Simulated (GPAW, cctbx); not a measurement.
# KBr: what bonding does to one electron reflection, worked out

KBr, Pm-3m (no. 221), a = 4.0416 Å, b = 4.0416 Å, c = 4.0416 Å, α = 90.00°, β = 90.00°, γ = 90.00°.

```csv
atom,mult.,x,y,z
Br1,1,1/2,1/2,1/2
K1,1,0,0,0
```

The structure was built from the caesium chloride structure type, with a starting volume within about 10 % of a database entry's, and then relaxed; it need not be the stable form.

A DFT run (GPAW, PBE, 450 eV, 5×5×5 k-points, Fermi–Dirac width 0.05 eV) gives the static X-ray structure factor of 111 as 13.769 e for the conventional cell; superposed free atoms give 13.830 e. **Problem.** Find the Fourier component V of the crystal potential and the two-beam extinction distance at 300 kV in both cases.

### 1. Geometry

The cell volume is Ω = 66.02 Å³ and d(111) = 2.3334 Å, so g = 1/d = 0.4286 Å⁻¹.

### 2. The nuclei

Electrons feel nuclei as well as electrons, so the nuclear charges are summed with the same phases.

Phase sums Σ exp(2πi h·x), turned so that the total is real and positive: Br +1.000, K -1.000. Then F_Z = 35 × (+1.000) + 19 × (-1.000) = 16.00 e. The electron term has the same sign for this reflection.

### 3. Mott–Bethe

Poisson's equation, term by term, gives V = (e/4πε₀)(F_Z − F)/(πΩg²), with e/4πε₀ = 14.3996 V Å.

The prefactor is 14.3996 × 2.3334²/(π × 66.02) = 0.37801 V per electron. Free atoms: (16.00 − 13.830) × 0.37801 = 0.820 V. Crystal: (16.00 − 13.769) × 0.37801 = 0.843 V. F changes by -0.44 % and V by +2.8 %: the same 0.06 e is measured against F_Z − F = 2.2 e in place of F = 13.8 e.

### 4. Extinction distance

In the two-beam case ξ = 1/(λU) with U = 2γm₀eV/h², that is ξ = 150.41 V Å²/(γλV).

At 300 kV, λ = 0.01969 Å and γ = 1.5871. Free atoms: ξ = 5868 Å. Crystal: ξ = 5708 Å. The thickness fringes go as sin²(πt/ξ), so the two patterns slip by a quarter of a period when t|1/ξ₁ − 1/ξ₀| = 1/4, at t ≈ 5219 nm, thicker than usual samples. Thermal motion, absorption and many-beam coupling, left out here, change a real pattern.

### 5. Answer

V(111) is 0.84 V against 0.82 V, and ξ is 5708 against 5868 Å. Limits: static atoms, two beams.

Measured cost of the runs behind these results (KBr), on shared hosts:

| program | run | level | atoms | k-mesh | cutoff | hardware | wall time |
| --- | --- | --- | --- | --- | --- | --- | --- |
| GPAW | relaxation | PBE | 2 | 4×4×4 | 570 eV | 4 MPI ranks of AMD EPYC 9B14 (Zen 4) | 9 s |
| GPAW | SCF and density | PBE | 2 | 5×5×5 | 450 eV | 4 MPI ranks of AMD EPYC 9B14 (Zen 4) | 4.7 s |
| cctbx | structure factors | – | – | – | – | 1 thread of AMD EPYC 9B14 (Zen 4) | 0.25 s |

Each time is that of one step. Some steps read the files of earlier runs, which need not all be listed here.

[Outputs are excerpts: Python notices, other lines and further rows are left out; steps that failed or that the build refused (PBEsol, TPSS) are not shown.]

[Logs are printed without paths, hosts, clocks, repeated set-up lines and the standing remarks that a program may print on its own settings, such as how far it seeks lower states.]
